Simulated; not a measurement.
### W2N monolayer: from the cell to its phonons

The cell holds 3 atoms: 1 N and 2 W. Its edges and angles: a = 2.757 Å, b = 2.757 Å, c = 28.600 Å, α = 90.0°, β = 90.0°, γ = 120.0°. Vacuum lies along c.

```xyz
3
Lattice="2.7572 0.0000 0.0000 -1.3786 2.3878 0.0000 0.0000 0.0000 28.6000" Properties=species:S:1:pos:R:3
N     0.0000    0.0000   10.0000
W     0.0000    1.5919   11.4374
W     1.3786    0.7959    8.5626
```

```yaml
method: DFT PBEsol, scalar-relativistic, plane waves, PAW
program: unnamed code
settings_of_one_run: cutoff 420 eV, 18×18×1 k-mesh, 6×6×1 q-mesh, Methfessel-Paxton occupations, smearing width 0.15 eV
cost: 5 runs, 9.3 min in all on 8 threads of Arm Neoverse V2, shared host (the runs of this entry)
notes: Values taken over the cell’s volume include its vacuum. The program’s warnings: eigensolver not converged, symmetry narrowed by fft grid and vibrations at or below zero. With no gap, or one that is small against the smearing, the frequencies hang on the k mesh and the smearing, most of all near Kohn anomalies. The phonon runs are without spin polarisation, although the cell has an odd electron count. In a sheet or slab the interpolated bending branch near Γ is rough, since the rotational sum rule isn’t imposed. Spin-orbit coupling is left out, which can matter for the heavy elements here. A phonon run warned that its eigensolver left some bands unconverged in a pass. The starting cell was built on a prototype and not taken from a measurement. These are harmonic frequencies at zero temperature: anharmonic shifts, linewidths and thermal expansion are left out.
space_group_after_relaxation_within_0p01_a: P-3m1
area_per_atom: 2.19 Å²
electronic_character: no gap on this mesh
highest_optical_mode_at_the_zone_centre_no_lo_to_term: 609 cm⁻¹
lowest_optical_zone_centre_mode: 94.0 cm⁻¹
lowest_mode_on_the_q_mesh_acoustic_modes_at_gamma_apart: -80.5 cm⁻¹
highest_frequency_on_the_path_or_at_a_solved_wavevector: 609 cm⁻¹
imaginary_modes_on_the_6x6x1_q_mesh: yes
```

Modes are clearly imaginary (beyond 10i cm⁻¹) at 2 of the 7 irreducible wavevectors, most at q = (0, -0.5, 0) (80.5i cm⁻¹), so this structure is not a minimum of the energy. The optical modes at Γ span 94 to 609 cm⁻¹.

[Logs are printed without paths, hosts, clocks, repeated set-up lines and the standing remarks that a program may print on its own settings, such as how far it seeks lower states.]

[Hosts, paths, dates, database ids (printed as entryN), source tags and the programs' standing remarks are cut or masked in the printed files.]
